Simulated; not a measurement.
# Stack of 1T-CaBr2 under honeycomb CdS, unshifted in a perpendicular field, part 2 of 4

Wanted: the out-of-plane response of the stack of 1T-CaBr2 under honeycomb CdS, unshifted. A positive field points along +c.

Plane-wave DFT, PBE-D3(BJ), built-in PAW (the session's first sound run).

So far. Step 2 (Relaxing the slab): The lattice constant a goes from 4.260 to 4.231 Å.

## (3) Atoms held, field 0, start network

A sawtooth potential applies the field, turning back in the middle of the vacuum. With the dipole correction the typed value is the field outside the slab. The induced dipole is small, so the SCF threshold is tight.

The cell differs from the one that the last finished run ended in (c 43.224 → 24.530 Å).

File input.yaml:

```yaml
crystal:
  lattice:
    - [4.2312359836, 0.0, 0.0]
    - [-2.1156179918, 3.6643578512, 0.0]
    - [0.0, 0.0, 24.5300488233]
  atoms:
    - { symbol: Br, position: [0.6666666667, 0.3333333333, 0.3668969461] }
    - { symbol: Ca, position: [0.0, 0.0, 0.4309357954] }
    - { symbol: Br, position: [0.3333333333, 0.6666666667, 0.4942588404] }
    - { symbol: S, position: [0.6666666667, 0.3333333333, 0.6331030539] }
    - { symbol: Cd, position: [0.3333333333, 0.6666666667, 0.6321686526] }
kpoints:
  mp_grid: { grid: [12, 12, 1] }
  band_path:
    path: [[0, 0, 0], [0.5, 0, 0], [0.33333333, 0.33333333, 0], [0, 0, 0]]
    npoints: 16
hamiltonian:
  xc: pbe
  dispersion: d3bj
scf:
  occupations: { method: fermi_dirac, width: 0.05 }
  convergence: { dr2_threshold: 1.0e-10 }
efield:
  axis: 3
  dipole_correction: true
  ramp_position: 0.97
  ramp_width: 0.06
  amplitude: 0
output:
  dos: { projected: true, e_range: [-6, 5] }
  bader: true
  write_potential: true
  write_density: true
  volumetric_format: npy
  elf: true
```

Command:

```
$ dft run input.yaml --threads 4 --pin off --max-ram 6144MiB --backend cpu --events-out ev --progress --plain --runs-dir out
```

Numbers of over 12 decimals in the logs are rounded to 6 here.

Log:

```text
[...]
Crystal: 5 atoms, lattice volume = 380.333 Å³
Basis set: ecut = 420 eV, 7395 PW (Γ)
Bands: 30, of which v1, the nominal top of the filled ones, is band 25 counted from 1 (24 counted from 0)
Symmetry: 6 space group operations
[...]
k-points: 19 of 144 (time reversal used)
[...]
SCF iter   1: F=—  HF=-16547.731894 eV  |F-HF|=—  |Δ(HF+E_count)|=         —  Δρ=7.97e-4  dr2=1.58e-2  ethr=1.77e-3  p=0.014 e·Å  D=6.84e-3 V/Å  ΔV_dip=-0.17 eV  dr2_dipole=4.62e-3  V_vac-E_F(+/−)=4.65/4.82 eV  ⟨swp⟩=14.8  Hψ=4172  notcnv=0
efield: sawtooth ramp at fractional position 0.9700 (set: `efield.ramp_position`, or a place that a band, a saddle search or an elastic batch's reference lends), width 0.0600; the density the first Hamiltonian is built on has a dipole p = 0.014 e·Å; the dipole correction subtracts the counter field D = 6.84e-3 V/Å, which shifts the + side's vacuum level by -0.17 eV against the − side's; the planar-averaged density in the ramp window peaks in size at 5.8e-6 e/Å³
[...]
SCF iter   2: F=—  HF=-16547.731466 eV  |F-HF|=—  |Δ(HF+E_count)|=   4.28e-4  Δρ=5.62e-4  dr2=2.78e-3  ethr=3.16e-5  p=-0.022 e·Å  D=-1.04e-2 V/Å  ΔV_dip=0.25 eV  dr2_dipole=2.03e-4  V_vac-E_F(+/−)=4.76/4.51 eV  ⟨swp⟩=2.3  Hψ=1033  notcnv=0  defer=14
[...]
SCF iter  10: F=-16547.731028 eV  HF=-16547.731028 eV  |F-HF|=2.18e-11  |Δ(HF+E_count)|=  1.56e-10  Δρ=3.14e-8  dr2=5.99e-12  ethr=1.00e-12  p=-0.042 e·Å  D=-1.98e-2 V/Å  ΔV_dip=0.49 eV  dr2_dipole=4.81e-13  V_vac-E_F(+/−)=4.89/4.41 eV  ⟨swp⟩=2.0  Hψ=1121  notcnv=0
SCF 1 converged in 10 iterations: F = -16547.731028 eV  dr2 = 5.99e-12
[...]
NSCF: frozen V_eff on 49 k-points
efield: sawtooth ramp at fractional position 0.9700 (kept from the solve that this one continues, or follows in the run), width 0.0600; the density the first Hamiltonian is built on has a dipole p = -0.042 e·Å; the dipole correction subtracts the counter field D = -1.98e-2 V/Å, which shifts the + side's vacuum level by +0.49 eV against the − side's; the planar-averaged density in the ramp window peaks in size at 3.4e-8 e/Å³
[...]
SCF converged after 10 iterations
Free energy (F): -16547.731028 eV
[...]
Internal energy: -16547.731028 eV  (E = F + TS)
E sigma→0 (E₀):  -16547.731028 eV
Fermi energy:    -0.580426 eV
Dipole field:    D = -0.019849 V/Å  (p = -0.041719 e·Å, saw-weighted, corrected)
Work function:   Φ+ = 4.8948 eV   Φ− = 4.4079 eV
Levels:          The Fermi level and band energies are counted from a zero that moves with the ramp; work functions are not
[...]
--- Band table (eV; the first three rows and the last of 19) ---
  k-point 0: bands = [... 21 lower, -3.7923, -2.5571, -1.4823, -1.4823, 0.2589, 1.7149, 1.9705, 1.9705, ... 1 higher]
  k-point 1: bands = [... 21 lower, -3.8299, -2.5137, -1.9223, -1.5898, 0.6680, 1.8295, 1.9700, 2.0445, ... 1 higher]
  k-point 2: bands = [... 21 lower, -3.9296, -2.7497, -2.3655, -1.8663, 1.3468, 1.7140, 2.2431, 2.3440, ... 1 higher]
  k-point 18: bands = [... 21 lower, -4.2947, -4.1799, -3.9446, -1.6220, 2.2605, 2.3354, 2.4284, 3.3251, ... 1 higher]
--- Bader charges: 5 sites ---
  site symbol  charge [e]  shift [e]
     0     Br     -0.7574     0.0001
     1     Ca      1.5135     0.0002
     2     Br     -0.7540     0.0001
     3      S     -0.8596     0.0035
     4     Cd      0.8576     0.0035
  estimated error of the sums over rays = 2.8e-4 e
```

Elapsed: 22 s, on 4 threads of Arm Neoverse V1, shared host; peak memory 0.81 GiB.

This step gave:

```
dipole along the normal            : -0.04172 e·Å
gap along the path                 : 1.741 eV
smallest direct gap along the path : 1.741 eV
step between the vacuum levels     : 0.4869 eV
ionisation energy, upper face      : 5.797 eV
electron affinity, upper face      : 4.055 eV
ionisation energy, lower face      : 5.310 eV
gap, the smaller of path and mesh  : 1.741 eV
```

Running mean over a fixed 2.6 Å (it still follows the layers) of the planar mean; the ramp of the sawtooth is left out. Table of electron's electrostatic potential energy less the Fermi level by z:

```tsv
z (Å)	electron's electrostatic potential energy less the Fermi level (eV)
3.0	4.41
3.5	4.41
4.0	4.41
4.5	4.41
5.0	4.41
5.5	4.40
6.0	4.39
6.5	4.31
7.0	3.91
7.5	2.39
8.0	0.0663
8.5	-1.78
9.0	-3.50
9.5	-5.52
10.0	-6.09
10.5	-5.64
11.0	-6.00
11.5	-5.93
12.0	-4.09
12.5	-2.18
13.0	-0.566
13.5	1.13
14.0	1.00
14.5	-1.02
15.0	-2.74
15.5	-3.14
16.0	-2.71
16.5	-0.945
17.0	1.74
17.5	3.88
18.0	4.66
18.5	4.84
19.0	4.88
19.5	4.89
20.0	4.89
20.5	4.89
21.0	4.89
21.5	4.89
```

The density of states has structure finer than the step of the table below, so its rows give means over 0.25 eV, whole bins alone (the curve runs from -6 to 2.74 eV). Peaks (eV: height): -4.840: 22.1, -4.760: 9.16, -4.510: 11.7, -3.930: 21.6, -3.740: 21.2, -3.600: 16.7, 2.550: 10.5.

Table of density of states by energy, zero at the Fermi level of the run, which the smearing sets inside the gap; means over each step:

```tsv
energy (eV)	density of states (states/eV a cell)
-5.50	0
-5.25	0.496
-5.00	5.38
-4.75	7.64
-4.50	5.46
-4.25	4.41
-4.00	8.85
-3.75	9.54
-3.50	8.55
-3.25	3.37
-3.00	1.32
-2.75	1.33
-2.50	1.42
-2.25	1.94
-2.00	1.74
-1.75	1.83
-1.50	2.70
-1.25	4.07
-1.00	1.49
-0.75	3.8e-5
-0.50	0
-0.25	0
0.00	0
0.25	0
0.50	0
0.75	0.00155
1.00	0.0800
1.25	0.171
1.50	0.201
1.75	0.917
2.00	2.83
2.25	2.93
2.50	3.89
```

Projected DOS per atom over height of the atomic layer and energy from the Fermi level. Layers: Br Ca Br CdS from below.

Ten even steps from '_' (0.00 states/eV) to '@' (5.54 states/eV), each cell a mean:
```
________
________
________
________
________
________
________
________
________
______::
______::
______..
______..
______..
________
++__==__
@@__%%__
--__--__
::__==__
--__==__
________
________
```
Columns: height of the atomic layer (Å) from 9 to 15.5 (not evenly spaced); rows upwards: energy from the Fermi level (eV) from -5.96 to 2.68.

Electronic bands along the path, in eV, zero at the Fermi level of the run, which the smearing sets inside the gap:

```tsv
point	band 22	band 23	band 24	band 25	band 26	band 27	band 28	band 29
Γ	-3.21	-1.98	-0.90	-0.90	0.84	2.30	2.55	2.55
halfway	-3.46	-2.91	-1.63	-1.61	2.08	2.52	3.09	3.11
M	-3.71	-3.67	-2.26	-1.16	1.77	2.95	3.46	3.58
halfway	-3.72	-3.63	-2.82	-1.11	2.17	3.24	3.30	3.77
K	-3.71	-3.60	-3.36	-1.04	2.84	2.92	3.01	3.91
halfway	-3.53	-3.08	-2.02	-1.51	2.39	2.60	3.03	3.43
Γ	-3.21	-1.98	-0.90	-0.90	0.84	2.30	2.55	2.55
```

Electrostatic potential energy in the ca plane at fractional y = 0.333, with atoms of Br and S within 0.2 Å of it. With pseudopotentials it is smooth inside the atoms' cores, unlike the true potential.

Ten even steps from '0' (-39 eV) to '9' (4 eV), each cell a mean:
```
99988888888999999999988899999999999999999999
99842268999999999999863479999999999999999999
98400017999999999999610038999999999999999999
98300006899999999999502127999999999999999999
98500027999999999999610048999999999999999999
99852378999999999999864579999999999999999999
99988888888999999999988899999999999999999999
99999988888888999999998899999999999999999999
99999988778888899999988899999999999999999999
99999988778888999999988899999999999999999999
99999988888889999999998899999999999999999999
```
Columns run along c (16.0 Å, from fractional 0.31 to 0.96 of the cell; values clipped at the 3rd and 97th percentile), rows up along a (4.2 Å). Atoms in or near the plane, at fractional coordinates: Br at (0.37, 0.67), S at (0.63, 0.67).

ELF in the ca plane at fractional y = 0.333, with atoms of Br and S within 0.2 Å of it. It is the smooth field of the valence electrons, not physical close to the nuclei.

Ten even steps from '0' (0.00) to '9' (0.89), each cell a mean:
```
00013578998620014543100356777642100000000000
00125799999962001110002689999975310000000000
00136898326984100000004899548997521000000000
00136897004985100000005898207997521000000000
00136899437984100000004899659997421000000000
00024799999862001211002689999875310000000000
00012478898520024553100245666542100000000000
00000124553100036876300012222210000000000000
00000000000000137887510011111100000000000000
00000000010000137887510011111100000000000000
00000235664100026876300112222211000000000000
```
Columns run along c (16.0 Å, from fractional 0.24 to 0.89 of the cell), rows up along a (4.2 Å). Atoms in or near the plane, at fractional coordinates: Br at (0.37, 0.67), S at (0.63, 0.67).

Valence density in the ca plane at fractional y = 0.333, with atoms of Br and S within 0.2 Å of it. It is the smooth field of the valence electrons, not physical close to the nuclei.

Values in units of 1e-1 e/Å³, 6 rows by 16 columns, each cell a mean:
```
0.0 0.2 2.9 6.3 1.8 0.5 0.6 0.2 0.9 5.1 3.8 0.4 0.0 0.0 0.0 0.0
0.0 0.4 7.3 8.0 4.2 0.3 0.2 0.1 2.0 8.4 8.1 0.9 0.0 0.0 0.0 0.0
0.0 0.4 6.6 9.2 3.6 0.3 0.2 0.1 1.7 8.6 7.6 0.8 0.0 0.0 0.0 0.0
0.0 0.1 1.7 3.9 1.3 0.7 1.0 0.3 0.6 3.4 2.5 0.3 0.0 0.0 0.0 0.0
0.0 0.0 0.2 0.5 0.8 1.6 2.5 0.7 0.4 1.6 1.2 0.2 0.0 0.0 0.0 0.0
0.0 0.0 0.4 0.8 0.8 1.4 2.1 0.6 0.4 1.7 1.2 0.2 0.0 0.0 0.0 0.0
```
Columns run along c (16.0 Å, from fractional 0.24 to 0.89 of the cell), rows up along a (4.2 Å). Atoms in or near the plane, at fractional coordinates: Br at (0.37, 0.67), S at (0.63, 0.67).

The gap is 1.74 eV, with the valence edge 5.80 eV and the conduction edge 4.06 eV under the upper vacuum level.

## (4) Single point, field 0.1 V/Å

input.yaml, as its differences from that of step 3:

```diff
@@ -25,8 +25,6 @@
   dipole_correction: true
-  ramp_position: 0.97
-  ramp_width: 0.06
-  amplitude: 0
+  ramp_position: 0.964
+  ramp_width: 0.0808
+  amplitude: 0.1
 output:
-  dos: { projected: true, e_range: [-6, 5] }
-  bader: true
   write_potential: true
@@ -34,2 +32 @@
   volumetric_format: npy
-  elf: true
```

Log:

```text
[...]
Crystal: 5 atoms, lattice volume = 380.333 Å³
Basis set: ecut = 420 eV, 7395 PW (Γ)
Bands: 30, of which v1, the nominal top of the filled ones, is band 25 counted from 1 (24 counted from 0)
Symmetry: 6 space group operations
[...]
k-points: 19 of 144 (time reversal used)
[...]
k-point 0: bands = [... 21 lower, -3.8476, -2.4699, -1.3872, -1.3872, 0.3494, 1.6458, 1.9177, 1.9177, ... 1 higher]
  k-point 1: bands = [... 21 lower, -3.8852, -2.4248, -1.8291, -1.4947, 0.7585, 1.7675, 1.9093, 1.9917, ... 1 higher]
  k-point 2: bands = [... 21 lower, -3.9852, -2.6552, -2.2786, -1.7712, 1.4286, 1.6680, 2.1904, 2.2843, ... 1 higher]
  k-point 18: bands = [... 21 lower, -4.3748, -4.1717, -3.8533, -1.5261, 2.2075, 2.2934, 2.3762, 3.3205, ... 1 higher]
[key lines of the parts left out:]
SCF converged after 12 iterations
Free energy (F): -16547.729819 eV
Fermi energy:    -0.487573 eV
Dipole field:    D = 0.008340 V/Å  (p = 0.017529 e·Å, saw-weighted, corrected)
```

Run time: 14 s. Hardware: 4 threads; peak memory 0.73 GiB.

The dipole is 0.0175 e·Å, 0.0592 e·Å from its value without field, and the gap 1.737 eV.

## (5) Atoms held, field -0.1 V/Å

input.yaml, as its differences from that of step 4:

```diff
@@ -27,3 +27,3 @@
   ramp_width: 0.0808
-  amplitude: 0.1
+  amplitude: -0.1
 output:
```

Log:

```text
[...]
Crystal: 5 atoms, lattice volume = 380.333 Å³
Basis set: ecut = 420 eV, 7395 PW (Γ)
Bands: 30, of which v1, the nominal top of the filled ones, is band 25 counted from 1 (24 counted from 0)
Symmetry: 6 space group operations
[...]
k-points: 19 of 144 (time reversal used)
[...]
k-point 0: bands = [... 21 lower, -3.7390, -2.6483, -1.5828, -1.5828, 0.1620, 1.7741, 2.0183, 2.0183, ... 1 higher]
  k-point 1: bands = [... 21 lower, -3.7762, -2.6069, -2.0204, -1.6902, 0.5705, 1.8827, 2.0240, 2.0923, ... 1 higher]
  k-point 2: bands = [... 21 lower, -3.8752, -2.8495, -2.4563, -1.9667, 1.2528, 1.7586, 2.2910, 2.3938, ... 1 higher]
  k-point 18: bands = [... 21 lower, -4.2181, -4.1861, -4.0391, -1.7234, 2.3082, 2.3696, 2.4757, 3.2969, ... 1 higher]
[key lines of the parts left out:]
SCF converged after 12 iterations
Free energy (F): -16547.738163 eV
Fermi energy:    -0.679223 eV
Dipole field:    D = -0.048043 V/Å  (p = -0.100979 e·Å, saw-weighted, corrected)
```

The job ended after 14 s (4 threads; peak memory 0.74 GiB; 54 s of CPU time).

The dipole is -0.101 e·Å, -0.0593 e·Å from its value without field, and the gap 1.745 eV.

## (6) Single point, field 0.5 V/Å

input.yaml, as its differences from that of step 5:

```diff
@@ -25,5 +25,5 @@
   dipole_correction: true
-  ramp_position: 0.964
-  ramp_width: 0.0808
-  amplitude: -0.1
+  ramp_position: 0.8974
+  ramp_width: 0.214
+  amplitude: 0.5
 output:
```

Log:

```text
[...]
Crystal: 5 atoms, lattice volume = 380.333 Å³
Basis set: ecut = 420 eV, 7395 PW (Γ)
Bands: 30, of which v1, the nominal top of the filled ones, is band 25 counted from 1 (24 counted from 0)
Symmetry: 6 space group operations
[...]
k-points: 19 of 144 (time reversal used)
[...]
k-point 0: bands = [... 21 lower, -4.0355, -2.1171, -1.0105, -1.0105, 0.6796, 1.2538, 1.7105, 1.7105, ... 1 higher]
  k-point 1: bands = [... 21 lower, -4.0716, -2.0672, -1.4580, -1.1180, 1.0645, 1.3979, 1.6435, 1.7846, ... 1 higher]
  k-point 2: bands = [... 21 lower, -4.1666, -2.2809, -1.9257, -1.3946, 1.4053, 1.6380, 1.8511, 1.9836, ... 1 higher]
  k-point 18: bands = [... 21 lower, -4.6724, -4.0624, -3.4837, -1.1467, 1.9951, 2.1120, 2.1703, 3.1638, ... 1 higher]
[key lines of the parts left out:]
SCF converged after 12 iterations
Free energy (F): -16547.784281 eV
Fermi energy:    -0.135102 eV
Dipole field:    D = 0.121312 V/Å  (p = 0.254979 e·Å, saw-weighted, corrected)
```

Elapsed: 15 s, on 4 threads; peak memory 0.74 GiB; 57 s of CPU time.

The dipole is 0.255 e·Å, 0.297 e·Å from its value without field, and the gap 1.690 eV.

## (7) Single point, field -0.3 V/Å

input.yaml, as its differences from that of step 6:

```diff
@@ -25,6 +25,8 @@
   dipole_correction: true
-  ramp_position: 0.8974
-  ramp_width: 0.214
-  amplitude: 0.5
+  ramp_position: 0.9611
+  ramp_width: 0.0867
+  amplitude: -0.3
 output:
+  dos: { projected: true, e_range: [-6, 5] }
+  bader: true
   write_potential: true
@@ -32 +34,2 @@
   volumetric_format: npy
+  elf: true
```

Log:

```text
[...]
Crystal: 5 atoms, lattice volume = 380.333 Å³
Basis set: ecut = 420 eV, 7395 PW (Γ)
Bands: 30, of which v1, the nominal top of the filled ones, is band 25 counted from 1 (24 counted from 0)
Symmetry: 6 space group operations
[...]
k-points: 19 of 144 (time reversal used)
[...]
k-point 18: bands = [... 21 lower, -4.2046, -4.1764, -4.0596, -1.9248, 2.4047, 2.4265, 2.5724, 3.1701, ... 1 higher]
--- Bader charges: 5 sites ---
  site symbol  charge [e]  shift [e]
     0     Br     -0.7476     0.0001
     1     Ca      1.5135     0.0002
     2     Br     -0.7573     0.0001
     3      S     -0.8633     0.0035
     4     Cd      0.8547     0.0035
  estimated error of the sums over rays = 3.0e-4 e
[key lines of the parts left out:]
SCF converged after 12 iterations
Free energy (F): -16547.770220 eV
Fermi energy:    -0.876636 eV
Dipole field:    D = -0.104492 V/Å  (p = -0.219627 e·Å, saw-weighted, corrected)
```

Elapsed: 23 s, on 4 threads; peak memory 0.8 GiB; 89 s of CPU time.

The dipole is -0.220 e·Å, -0.178 e·Å from its value without field, and the gap 1.749 eV.

## (8) Response, atoms held

This step: plane-wave DFT, PBE-D3(BJ), built-in PAW; response to a field along the normal, atoms held.

The dipoles give the slope, and the difference of two potentials shows where the field is screened.

This step gave:

- equivalent conductor thickness p/(ε₀AE): 6.915 Å
- distance between the outer atoms: 6.530 Å

Table of dipole of the cell by applied field:

```tsv
applied field (V/Å)	dipole of the cell (e·Å)
-0.300	-0.220
-0.100	-0.101
0.000	-0.0417
0.100	0.0175
0.500	0.255
```

Local field over the applied field, running mean. From the potentials at -0.1 and 0.1 V/Å; running mean over 2.5 Å. Table of local field over applied field by z:

z (Å), local field over applied field and a bar from the least value:
```
        5      0.998 ##############################
        6      0.979 #############################
        7      0.849 ########################
        8      0.551 #############
        9      0.295 ###
       10      0.247 #
       11      0.244 #
       12      0.253 #
       13      0.382 ######
       14      0.386 ######
       15      0.228 
       16      0.249 #
       17      0.569 #############
       18      0.876 #########################
       19      0.980 #############################
       20      0.998 ##############################
```

Electrons, planar mean, per unit field. Induced electron density against z:

z (Å), induced electron density (e/Å³ per V/Å) and a bar from the least value:
```
      4.5    0.00000 ################
      5.0    0.00001 ################
      5.5    0.00003 ################
      6.0    0.00009 ################
      6.5    0.00029 #################
      7.0    0.00084 ###################
      7.5    0.00205 ########################
      8.0    0.00335 ##############################
      8.5    0.00205 ########################
      9.0    0.00053 ##################
      9.5   -0.00047 ##############
     10.0   -0.00126 ##########
     10.5   -0.00008 ###############
     11.0    0.00113 ####################
     11.5    0.00082 ###################
     12.0   -0.00038 ##############
     12.5   -0.00119 ###########
     13.0   -0.00243 #####
     13.5   -0.00097 ############
     14.0    0.00154 ######################
     14.5    0.00321 #############################
     15.0    0.00118 #####################
     15.5   -0.00012 ###############
     16.0   -0.00097 ############
     16.5   -0.00368 
     17.0   -0.00300 ###
     17.5   -0.00154 #########
     18.0   -0.00065 #############
     18.5   -0.00026 ###############
     19.0   -0.00009 ###############
     19.5   -0.00003 ################
     20.0   -0.00001 ################
```

The smaller of the gaps on the path and on the k-mesh, counted as 0 under 0.03 eV. Table of gap by applied field:

```tsv
applied field (V/Å)	gap (eV)
-0.300	1.75
-0.100	1.74
0.000	1.74
0.100	1.74
0.500	1.69
```

By hand: between -0.1 and 0.1 V/Å the dipole changes by 0.1185 e·Å, a slope of 0.5925 e·Å²/V. A perfect conductor of thickness t has p = ε₀AEt, so t = 180.95 × 0.5925 / 15.505 = 6.92 Å (e/ε₀ = 180.95 V·Å, A in Å²).

The induced dipole is that of a conductor 6.92 Å thick.

[end of part 2 of 4]

[Logs are printed without paths, hosts, clocks, repeated set-up lines and the standing remarks that a program may print on its own settings, such as how far it seeks lower states.]

[Hosts, paths, dates, database ids (printed as entryN), source tags and the programs' standing remarks are cut or masked in the printed files.]

[Maps of the electrostatic potential energy from the program leave out the sawtooth potential of an applied field or a dipole correction, so their vacuum need not be flat; planar profiles and work functions include it.]
